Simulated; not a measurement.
Computed results, one entry a study.

```cif
data_mncd2ags4
_symmetry_space_group_name_H-M 'I-42m'
_symmetry_Int_Tables_number 121
_cell_length_a 5.7627
_cell_length_b 5.7627
_cell_length_c 11.4666
_cell_angle_alpha 90.000
_cell_angle_beta 90.000
_cell_angle_gamma 90.000
_cell_volume 380.79
loop_
_atom_site_label
_atom_site_type_symbol
_atom_site_symmetry_multiplicity
_atom_site_Wyckoff_symbol
_atom_site_fract_x
_atom_site_fract_y
_atom_site_fract_z
_atom_site_occupancy
Cd1 Cd 4 d 0.50000 0.00000 0.25000 1
Ag1 Ag 2 a 0.00000 0.00000 0.00000 1
Mn1 Mn 2 b 0.50000 0.50000 0.00000 1
S1 S 8 i 0.73208 0.26792 0.11609 1
_calc_subject 'A hypothetical structure for MnCd2AgS4'
_calc_method 'DFT, PBE, plane-wave PAW, files of the set soft_1, scalar-relativistic, ferromagnetic start, cell and ions relaxed at zero pressure; PAW set soft_1 (and 1 further level or step)'
_calc_program 'unnamed code'
_calc_settings_of_one_run 'cutoff 420 eV, 6×6×6 k-mesh, Fermi-Dirac occupations, smearing width 0.05 eV, collinear spin, PAW set soft 1, starting moments 0 0 0 4 0 0 0 0 μB'
_calc_cost '2 runs, 2.5 min in all on 4 threads of INTEL XEON PLATINUM 8581C at 2.10GHz (Emerald Rapids), shared host (the runs of this entry)'
_calc_notes 'The run is spin-polarised, with a total moment of 4.00 μB a cell (absolute 4.37). Bands cross the Fermi level, so it is a metal or semimetal at this level.'
_calc_space_group_relaxed 'I-42m'
_calc_conventional_cell 'a = 5.763, b = 5.763, c = 11.467 Å; α = 90.0°, β = 90.0°, γ = 90.0°'
_calc_volume_per_atom '23.80 Å³ (guess 28.97)'
_calc_total_moment '4.00 μB in the cell of 8 atoms'
```

```cif
data_alass4
_symmetry_space_group_name_H-M 'I-4m2'
_symmetry_Int_Tables_number 119
_cell_length_a 4.8411
_cell_length_b 4.8411
_cell_length_c 10.2156
_cell_angle_alpha 90.000
_cell_angle_beta 90.000
_cell_angle_gamma 90.000
_cell_volume 239.42
loop_
_atom_site_label
_atom_site_type_symbol
_atom_site_symmetry_multiplicity
_atom_site_Wyckoff_symbol
_atom_site_fract_x
_atom_site_fract_y
_atom_site_fract_z
_atom_site_occupancy
As1 As 2 a 0.00000 0.00000 0.00000 1
S1 S 4 f 0.00000 0.50000 0.02604 1
S2 S 4 e 0.50000 0.50000 0.27024 1
Al1 Al 2 c 0.00000 0.50000 0.25000 1
_calc_subject 'A hypothetical structure for AlAsS4'
_calc_method 'DFT, PBEsol, plane-wave PAW, files of the set soft_1, scalar-relativistic, no spin, cell and ions relaxed at zero pressure; PAW set soft_1 (and 1 further level or step)'
_calc_program 'unnamed code'
_calc_settings_of_one_run 'cutoff 420 eV, 8×8×8 k-mesh, Fermi-Dirac occupations, smearing width 0.05 eV, PAW set soft 1'
_calc_cost '2 runs, 37 s in all on 4 threads of INTEL XEON PLATINUM 8581C at 2.10GHz (Emerald Rapids), shared host (the runs of this entry)'
_calc_notes 'Bands cross the Fermi level, so it is a metal or semimetal at this level.'
_calc_space_group_relaxed 'I-4m2'
_calc_conventional_cell 'a = 4.841, b = 4.841, c = 10.216 Å; α = 90.0°, β = 90.0°, γ = 90.0°'
_calc_volume_per_atom '19.95 Å³ (guess 24.11)'
```

[Logs are printed without paths, hosts, clocks, repeated set-up lines and the standing remarks that a program may print on its own settings, such as how far it seeks lower states.]

[Hosts, paths, dates, database ids (printed as entryN), source tags and the programs' standing remarks are cut or masked in the printed files.]
